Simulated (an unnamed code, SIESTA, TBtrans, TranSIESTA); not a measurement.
# Green-function transport: Pt(111) with the stacking steps - - - -

A study of how the conductance of Pt(111) with the stacking steps - - - - changes with the level of theory. The current runs along the third cell vector; the first and last atoms are layers of the leads.

Method: PBE, numerical atomic orbitals (DZP), PseudoDojo norm-conserving files converted to PSML; other levels are named step by step, in the first sound run; inputs show where later runs differ, in SIESTA 5.4.2, TranSIESTA 5.4.2, TBtrans 5.4.2 and the unnamed code.

Report form: the programs' logs are mostly left out.

**1. The starting structure**

The cell holds 17 atoms: 17 Pt. Cell: a = 2.807 Å, b = 2.807 Å, c = 38.965 Å, α = 90.0°, β = 90.0°, γ = 60.0°. Regions: left electrode layer, 3 atoms (3 Pt); scattering region, 11 atoms (11 Pt); right electrode layer, 3 atoms (3 Pt). The structure's axis is c.

Coordinates:

```xyz
17
Lattice="2.8072 0.0000 0.0000 1.4036 2.4311 0.0000 0.0000 0.0000 38.9654" Properties=species:S:1:pos:R:3 pbc="T T T"
Pt    0.0000    0.0000    1.1460
Pt    1.4036    0.8104    3.4381
Pt    2.8072    1.6207    5.7302
Pt    0.0000    0.0000    8.0223
Pt    1.4036    0.8104   10.3144
Pt    2.8072    1.6207   12.6064
Pt    1.4036    0.8104   14.8985
Pt    0.0000    0.0000   17.1906
Pt    2.8072    1.6207   19.4827
Pt    1.4036    0.8104   21.7748
Pt    2.8072    1.6207   24.0668
Pt    0.0000    0.0000   26.3589
Pt    1.4036    0.8104   28.6510
Pt    2.8072    1.6207   30.9431
Pt    0.0000    0.0000   33.2352
Pt    1.4036    0.8104   35.5272
Pt    2.8072    1.6207   37.8193
```

**2. The electrode**

The half-infinite leads enter through self-energies, which come from the Hamiltonian of one bulk principal layer. This run also gives the lead's Fermi level, to which the junction is matched.

File ELEC.fdf:

```
SystemLabel ELEC
NumberOfAtoms 3
NumberOfSpecies 1
%block ChemicalSpeciesLabel
  1 78 Pt
%endblock ChemicalSpeciesLabel
LatticeConstant 1.0 Ang
%block LatticeVectors
  2.807214 0.000000 0.000000
  1.403607 2.431119 0.000000
  0.000000 0.000000 6.876242
%endblock LatticeVectors
AtomicCoordinatesFormat Ang
%block AtomicCoordinatesAndAtomicSpecies
  0.000000 0.000000 1.146040 1
  1.403607 0.810373 3.438121 1
  2.807214 1.620746 5.730201 1
%endblock AtomicCoordinatesAndAtomicSpecies
XC.Functional GGA
XC.Authors PBE
PAO.BasisSize DZP
PAO.EnergyShift 0.01 Ry
PAO.SplitNorm 0.15
Mesh.Cutoff 300 Ry
ElectronicTemperature 300 K
Spin non-polarized
MaxSCFIterations 200
SCF.MustConverge true
SCF.DM.Tolerance 0.0001
SCF.H.Tolerance 0.001 eV
SCF.Mixer.Method Pulay
SCF.Mixer.Weight 0.05
SCF.Mixer.History 10
WriteMullikenPop 1
%block kgrid.MonkhorstPack
  10 0 0 0.0
  0 10 0 0.0
  0 0 14 0.0
%endblock kgrid.MonkhorstPack
Diag.ParallelOverK true
TS.HS.Save true
TS.DE.Save true
```

Run with:

```sh
$ OMP_NUM_THREADS=1 mpirun -n 4 siesta ELEC.fdf > dzp.lead.out
```

Numbers from this step:

| Quantity | Value |
| --- | --- |
| free energy | -10657.4447 eV |
| Fermi energy | -2.042 eV |
| orbitals | 57 |
| largest coupling past the next principal layer | 0 eV |

SIESTA lists orbital radii in bohr. The longest on the lead's atoms, 6.39 bohr, is 3.38 Å, so two such orbitals overlap up to 6.77 Å; the nearest atoms of layers two apart are 9.31 Å apart. The projectors of the pseudopotentials let the Hamiltonian reach a little farther than the overlap.

A principal layer may touch only the next one. The stored Hamiltonian has no element past the next layer.

**3. Self-consistent junction, 0 V, case PBE, DZP**

This step: PBE, numerical atomic orbitals (DZP), PseudoDojo norm-conserving files converted to PSML; open system by non-equilibrium Green functions (TranSIESTA 5.4.2).

Now the junction itself. A periodic cycle gives a start, then the density is found from Green functions with open boundaries, summed on a complex contour that starts below the deepest valence shell.

File DEV.fdf:

```
SystemLabel DEV
NumberOfAtoms 17
NumberOfSpecies 1
%block ChemicalSpeciesLabel
  1 78 Pt
%endblock ChemicalSpeciesLabel
LatticeConstant 1.0 Ang
%block LatticeVectors
  2.807214 0.000000 0.000000
  1.403607 2.431119 0.000000
  0.000000 0.000000 38.965370
%endblock LatticeVectors
AtomicCoordinatesFormat Ang
%block AtomicCoordinatesAndAtomicSpecies
  0.000000 0.000000 1.146040 1
  1.403607 0.810373 3.438121 1
  2.807214 1.620746 5.730201 1
  0.000000 0.000000 8.022282 1
  1.403607 0.810373 10.314363 1
  2.807214 1.620746 12.606443 1
  1.403607 0.810373 14.898524 1
  0.000000 0.000000 17.190604 1
  2.807214 1.620746 19.482685 1
  1.403607 0.810373 21.774765 1
  2.807214 1.620746 24.066846 1
  0.000000 0.000000 26.358927 1
  1.403607 0.810373 28.651007 1
  2.807214 1.620746 30.943088 1
  0.000000 0.000000 33.235168 1
  1.403607 0.810373 35.527249 1
  2.807214 1.620746 37.819329 1
%endblock AtomicCoordinatesAndAtomicSpecies
XC.Functional GGA
XC.Authors PBE
PAO.BasisSize DZP
PAO.EnergyShift 0.01 Ry
PAO.SplitNorm 0.15
Mesh.Cutoff 300 Ry
ElectronicTemperature 300 K
Spin non-polarized
MaxSCFIterations 200
SCF.MustConverge true
SCF.DM.Tolerance 0.002
SCF.H.Tolerance 0.03 eV
TS.SCF.DM.Tolerance 0.0001
TS.SCF.H.Tolerance 2.205e-04 Ry
SCF.Mixer.Method Pulay
SCF.Mixer.Weight 0.05
SCF.Mixer.History 10
WriteMullikenPop 1
%block kgrid.MonkhorstPack
  10 0 0 0.0
  0 10 0 0.0
  0 0 2 0.0
%endblock kgrid.MonkhorstPack
%block TS.Elecs
  Left
  Right
%endblock TS.Elecs
%block TS.Elec.Left
  HS ELEC.TSHS
  DM-init bulk
  chemical-potential Left
  semi-inf-direction -A3
  electrode-position 1
  bulk true
  Eta 0.0001 eV
  Out-of-core true
  tbt.Out-of-core false
%endblock TS.Elec.Left
%block TS.Elec.Right
  HS ELEC.TSHS
  DM-init bulk
  chemical-potential Right
  semi-inf-direction +A3
  electrode-position end -1
  bulk true
  Eta 0.0001 eV
  Out-of-core true
  tbt.Out-of-core false
%endblock TS.Elec.Right
%block TS.ChemPots
  Left
  Right
%endblock TS.ChemPots
%block TS.ChemPot.Left
  mu V/2
  contour.eq
    begin
      C-Left
      T-Left
    end
%endblock TS.ChemPot.Left
%block TS.Contour.C-Left
  part circle
  from -120.0 eV + V/2 to -10 kT + V/2
  points 40
  method g-legendre
%endblock TS.Contour.C-Left
%block TS.Contour.T-Left
  part tail
  from prev to inf
  points 10
  method g-fermi
%endblock TS.Contour.T-Left
%block TS.ChemPot.Right
  mu -V/2
  contour.eq
    begin
      C-Right
      T-Right
    end
%endblock TS.ChemPot.Right
%block TS.Contour.C-Right
  part circle
  from -120.0 eV - V/2 to -10 kT - V/2
  points 40
  method g-legendre
%endblock TS.Contour.C-Right
%block TS.Contour.T-Right
  part tail
  from prev to inf
  points 10
  method g-fermi
%endblock TS.Contour.T-Right
TS.Elecs.Neglect.Principal true
TS.Contours.Eq.Pole 2.5 eV
%block TS.Contours.nEq
  neq
%endblock TS.Contours.nEq
%block TS.Contour.nEq.neq
  part line
  from -|V|/2 - 5 kT to |V|/2 + 5 kT
  delta 0.02 eV
  method mid-rule
%endblock TS.Contour.nEq.neq
Diag.ParallelOverK true
SaveElectrostaticPotential true
DM.UseSaveDM true
SolutionMethod transiesta
TS.Voltage 0 eV
TS.SCF.dQ.Converge false
TS.Contours.nEq.Eta 0.005 eV
```

Run with:

```sh
$ OMP_NUM_THREADS=1 mpirun -n 4 siesta DEV.fdf > dzp.scf0.out
```

This step gave:

- orbitals: 323
- excess charge of the open region: 8.73e-5 e

The open region is not held to a fixed charge; it ends 8.7e-5 electron over neutrality, which is small.

**4. Transmission at zero bias, case PBE, DZP**

This step: PBE, numerical atomic orbitals (DZP), PseudoDojo norm-conserving files converted to PSML; open system by non-equilibrium Green functions (TBtrans 5.4.2).

With the Hamiltonian fixed, the transmission follows on an energy grid along the real axis; no further self-consistency is needed.

File TBT.fdf:

```
TS.Voltage 0 eV
%block TBT.k
  18 0 0 0.0
  0 18 0 0.0
  0 0 1 0.0
%endblock TBT.k
%block TBT.Contour.line
  from -1.02 eV to 1.02 eV
  delta 0.04 eV
  method mid-rule
%endblock TBT.Contour.line
TBT.T.Bulk true
TBT.DOS.Gf true
TBT.T.Eig 0
TBT.Elecs.Eta 0.0001 eV
%include DEV.fdf
```

Run with:

```sh
$ OMP_NUM_THREADS=1 mpirun -n 4 tbtrans TBT.fdf > dzp.tbt0.out
```

Numbers from this step:

* transmission at the Fermi level: 1.218
* open channels of the lead: 1.717
* conductance: 1.180 G₀
* conductance per area: 1.34e15 S/m²

One spin. Table of transmission by energy, zero at the Fermi level:

energy (eV), transmission and a bar from the least value:
```
   -1.000       1.21 ##################
   -0.960       1.25 ###################
   -0.880       1.24 ##################
   -0.840       1.22 ##################
   -0.800       1.23 ##################
   -0.720       1.24 ##################
   -0.680       1.25 ###################
   -0.640       1.29 ####################
   -0.560       1.40 ######################
   -0.520       1.42 #######################
   -0.440       1.51 #########################
   -0.400       1.55 ##########################
   -0.360       1.53 ##########################
   -0.280       1.69 ##############################
   -0.240       1.67 ##############################
   -0.200       1.62 ############################
   -0.120       1.28 ###################
   -0.080       1.31 ####################
   -0.040       1.21 #################
    0.000       1.22 ##################
    0.040       1.13 ###############
    0.080       1.00 ############
    0.120       0.89 #########
    0.200       0.76 ######
    0.240       0.67 ###
    0.280       0.64 ###
    0.360       0.55 
    0.400       0.54 
    0.440       0.54 
    0.520       0.56 #
    0.560       0.57 #
    0.640       0.56 #
    0.680       0.56 #
    0.720       0.57 #
    0.800       0.57 #
    0.840       0.57 #
    0.880       0.59 #
    0.960       0.62 ##
    1.000       0.64 ###
```

At the mean Fermi level; k in fractions of b1, b2. Transmission by k, the first 40 of 164 rows:

```
      k1         k2    weight        t
 -0.4444  -3.24e-18  0.006173    2.843
 -0.3889  -3.38e-17  0.006173    1.738
 -0.3333  -8.64e-18  0.006173    1.979
 -0.2778  -6.44e-18  0.006173    1.998
 -0.2222  -1.62e-18  0.006173    1.991
 -0.1667  -4.32e-18  0.006173    1.842
 -0.1111  -8.09e-19  0.006173    1.367
-0.05556  -4.04e-19  0.006173    1.036
       0          0  0.003086  0.08958
     0.5   8.06e-18  0.003086    1.003
 -0.4444    0.05556  0.006173    1.054
 -0.3889    0.05556  0.006173   0.8339
 -0.3333    0.05556  0.006173    2.499
 -0.2778    0.05556  0.006173    1.663
 -0.2222    0.05556  0.006173    1.365
 -0.1667    0.05556  0.006173   0.5571
 -0.1111    0.05556  0.006173   0.9902
-0.05556    0.05556  0.006173   0.9861
       0    0.05556  0.006173    1.036
 0.05556    0.05556  0.006173    1.036
  0.1111    0.05556  0.006173   0.9861
  0.1667    0.05556  0.006173   0.9903
  0.2222    0.05556  0.006173   0.5572
  0.2778    0.05556  0.006173    1.365
  0.3333    0.05556  0.006173    1.663
  0.3889    0.05556  0.006173      2.5
  0.4444    0.05556  0.006173   0.8341
     0.5    0.05556  0.006173    1.054
 -0.4444     0.1111  0.006173   0.9948
 -0.3889     0.1111  0.006173     1.13
 -0.3333     0.1111  0.006173    1.274
 -0.2778     0.1111  0.006173    1.614
 -0.2222     0.1111  0.006173   0.9087
 -0.1667     0.1111  0.006173   0.9002
 -0.1111     0.1111  0.006173   0.9469
-0.05556     0.1111  0.006173   0.9903
       0     0.1111  0.006173    1.367
 0.05556     0.1111  0.006173   0.9861
  0.1111     0.1111  0.006173    1.367
  0.1667     0.1111  0.006173   0.9902
```

Mulliken DOS an atom, one spin over height of the atomic layer and energy from the Fermi level.

Ten even steps from '_' (0.09 states/eV) to '@' (1.20 states/eV), each cell a mean:
```
::......::......::....
______________________
______________________
______________________
______________________
______________________
____________________..
--::..........::------
++==++##%%##++==++====
**##****++****##**++++
@@%%%%%%##%%%%%%%%%%@@
@@%%%%%%%%%%%%%%@@@@@@
@@%%%%%%%%%%%%%%%%@@@@
%%##%%##%%##%%######%%
****************++++++
******++++++****++++**
********************##
==++++++--++++++==++++
--------::------::----
------==--==----------
==++++++==++++++==++++
**++++++++++++++******
```
Columns: height of the atomic layer (Å) from 8.02 to 30.9; rows upwards: energy from the Fermi level (eV) from -1 to 1.

One spin. Open channels of the lead against energy, zero at the Fermi level:

energy (eV), open channels of the lead and a bar from the least value:
```
   -1.000       1.68 ######################
   -0.920       1.68 ######################
   -0.800       1.57 ###################
   -0.720       1.52 ##################
   -0.600       1.64 #####################
   -0.520       1.76 #######################
   -0.440       1.89 ##########################
   -0.320       1.76 #######################
   -0.240       2.07 #############################
   -0.160       2.11 ##############################
   -0.040       1.84 #########################
    0.000       1.72 ######################
    0.040       1.75 #######################
    0.160       1.16 ###########
    0.240       1.05 #########
    0.320       1.03 #########
    0.440       0.58 
    0.520       0.58 
    0.600       0.62 #
    0.720       0.66 #
    0.800       0.69 ##
    0.920       0.77 ####
    1.000       0.73 ###
```

One spin; device region. Density of states, device against energy, zero at the Fermi level; read off at these points:

```
energy (eV)  density of states, device (states/eV)
     -1.000                                   7.78
     -0.920                                   8.13
     -0.800                                   5.45
     -0.720                                   4.84
     -0.600                                   6.78
     -0.520                                   8.23
     -0.480                                   10.2
     -0.440                                   8.93
     -0.320                                   8.97
     -0.240                                   10.7
     -0.160                                   11.5
     -0.040                                   12.0
      0.000                                   11.6
      0.040                                   11.6
      0.160                                   7.70
      0.200                                   13.0
      0.240                                   4.96
      0.320                                   4.46
      0.440                                   1.13
      0.520                                   1.18
      0.600                                   1.20
      0.720                                   1.36
      0.800                                   1.59
      0.920                                   2.45
      0.960                                   4.47
      1.000                                   2.35
```

The conductance is 1.18 G0. By hand: With G0 = 2e²/h = 77.48 µS, G = 1.18 × 77.48 µS = 91.4 µS, a resistance of 10.9 kΩ a cell. Per area that is a resistance of 7.5e-4 Ω µm², or 0.245 fΩ m² once the contact resistance of the lead's 1.758 channels (thermal mean) is taken off.

**5. The same cell by plane waves**

This step: PBE, plane waves with PAW; transmission by layers (unnamed code).

Plane waves have no basis tied to the atoms, so this run checks the orbital bases from outside. It uses PAW potentials and a periodic cell whose end atoms stand for the leads. Level: PBE, plane waves with PAW; transmission by layers.

File input.yaml:

```yaml
crystal:
  lattice:
    - [2.8072139213, 0.0, 0.0]
    - [1.4036069607, 2.4311185697, 0.0]
    - [0.0, 0.0, 38.9653696676]
  atoms:
    - { symbol: Pt, position: [0.0, 0.0, 0.0294117647] }
    - { symbol: Pt, position: [0.333333333, 0.333333333, 0.0882352941] }
    - { symbol: Pt, position: [0.666666667, 0.666666667, 0.1470588235] }
    - { symbol: Pt, position: [0.0, 0.0, 0.2058823529] }
    - { symbol: Pt, position: [0.333333333, 0.333333333, 0.2647058824] }
    - { symbol: Pt, position: [0.666666667, 0.666666667, 0.3235294118] }
    - { symbol: Pt, position: [0.333333333, 0.333333333, 0.3823529412] }
    - { symbol: Pt, position: [0.0, 0.0, 0.4411764706] }
    - { symbol: Pt, position: [0.666666667, 0.666666667, 0.5] }
    - { symbol: Pt, position: [0.333333333, 0.333333333, 0.5588235294] }
    - { symbol: Pt, position: [0.666666667, 0.666666667, 0.6176470588] }
    - { symbol: Pt, position: [0.0, 0.0, 0.6764705882] }
    - { symbol: Pt, position: [0.333333333, 0.333333333, 0.7352941176] }
    - { symbol: Pt, position: [0.666666667, 0.666666667, 0.7941176471] }
    - { symbol: Pt, position: [0.0, 0.0, 0.8529411765] }
    - { symbol: Pt, position: [0.333333333, 0.333333333, 0.9117647059] }
    - { symbol: Pt, position: [0.666666667, 0.666666667, 0.9705882353] }
kpoints:
  mp_grid: { grid: [10, 10, 1] }
hamiltonian:
  xc: pbe
scf:
  occupations: { method: fermi_dirac, width: 0.05 }
output:
  transmission: { leads: [[0, 3]], e_range: [-1.0, 1.0], de: 0.04, kmesh: [18, 18] }
  write_potential: true
  write_density: true
  volumetric_format: npy
```

Run with:

```sh
$ dft run input.yaml --threads 4 --pin off --max-ram 16384MiB --backend cpu --events-out ev --progress --plain --runs-dir out
```

Wall time 73 s (4 threads); peak memory 1.3 GiB.

Numbers from this step:

| Item | Value |
| --- | --- |
| free energy | -212891.1327 eV |
| transmission at the Fermi level | 1.292 |

One spin. The transmission by energy, zero at the Fermi level:

```
energy (eV)  transmission
     -1.000          1.20
     -0.920          1.22
     -0.880          1.18
     -0.800          1.22
     -0.720          1.22
     -0.640          1.29
     -0.600          1.37
     -0.520          1.40
     -0.440          1.51
     -0.360          1.52
     -0.320          1.51
     -0.240          1.67
     -0.160          1.48
     -0.120          1.36
     -0.040          1.29
      0.000          1.29
      0.040          1.20
      0.120         0.931
      0.160         0.807
      0.240         0.698
      0.320         0.616
      0.360         0.565
      0.440         0.545
      0.520         0.570
      0.600         0.557
      0.640         0.554
      0.720         0.584
      0.800         0.565
      0.880         0.601
      0.920         0.591
      1.000         0.647
```

One spin. The open channels of the lead by energy, zero at the Fermi level:

```
energy (eV)  open channels of the lead
     -1.000                       1.80
     -0.920                       1.65
     -0.800                       1.52
     -0.720                       1.52
     -0.600                       1.65
     -0.520                       1.76
     -0.440                       1.85
     -0.320                       1.80
     -0.240                       2.06
     -0.160                       2.08
     -0.040                       1.91
      0.000                       1.79
      0.040                       1.75
      0.160                       1.19
      0.240                       1.05
      0.320                       1.01
      0.440                       0.75
      0.520                      0.583
      0.600                      0.620
      0.720                      0.657
      0.800                      0.694
      0.920                      0.769
      1.000                      0.713
```

The transmission at the Fermi level is 1.29.

At the Fermi level the transmission is 1.29.

**6. The junction at zero bias, case basis SZP**

This step: PBE, numerical atomic orbitals (SZP), PseudoDojo norm-conserving files converted to PSML; open system by non-equilibrium Green functions (TranSIESTA 5.4.2).

Changed here: basis SZP. A smaller basis is cheaper as a rule and a larger one more complete; the conductance shows what that is worth. The electrode was run again at this level first.

Edit DEV.fdf of step 3 so:

```diff
@@ -34,3 +34,3 @@
 XC.Authors PBE
-PAO.BasisSize DZP
+PAO.BasisSize SZP
 PAO.EnergyShift 0.01 Ry
```

Run with:

```sh
$ OMP_NUM_THREADS=1 mpirun -n 4 siesta DEV.fdf > szp.scf0.out
```

The open region is not held to a fixed charge; it ends 1.4e-4 electron over neutrality, which is small.

**7. Transmission at zero bias, case basis SZP**

This step: PBE, numerical atomic orbitals (SZP), PseudoDojo norm-conserving files converted to PSML; open system by non-equilibrium Green functions (TBtrans 5.4.2).

TBT.fdf is that of step 4.

Run with:

```sh
$ OMP_NUM_THREADS=1 mpirun -n 4 tbtrans TBT.fdf > szp.tbt0.out
```

One spin. The transmission by energy, zero at the Fermi level:

energy (eV), transmission and a bar from the least value:
```
   -1.000       1.24 ##################
   -0.920       1.25 ##################
   -0.800       1.25 ##################
   -0.720       1.25 ##################
   -0.600       1.35 #####################
   -0.520       1.43 #######################
   -0.440       1.52 #########################
   -0.320       1.51 #########################
   -0.280       1.70 ##############################
   -0.240       1.67 #############################
   -0.160       1.48 ########################
   -0.040       1.20 #################
    0.000       1.20 #################
    0.040       1.11 ###############
    0.160       0.76 ######
    0.240       0.66 ###
    0.320       0.59 #
    0.440       0.53 
    0.520       0.55 #
    0.600       0.57 #
    0.720       0.56 #
    0.800       0.57 #
    0.920       0.58 #
    1.000       0.66 ###
```

The conductance is 1.16 G0, 1.5 % under that of the case PBE, DZP. Per area that is a resistance of 7.6e-4 Ω µm², or 0.254 fΩ m² once the contact resistance of the lead's 1.748 channels (thermal mean) is taken off.

(Part 1 of 2 ends here.)

[Logs are printed without paths, hosts, clocks, repeated set-up lines and the standing remarks that a program may print on its own settings, such as how far it seeks lower states.]

[Hosts, paths, dates, database ids (printed as entryN), source tags and the programs' standing remarks are cut or masked in the printed files.]
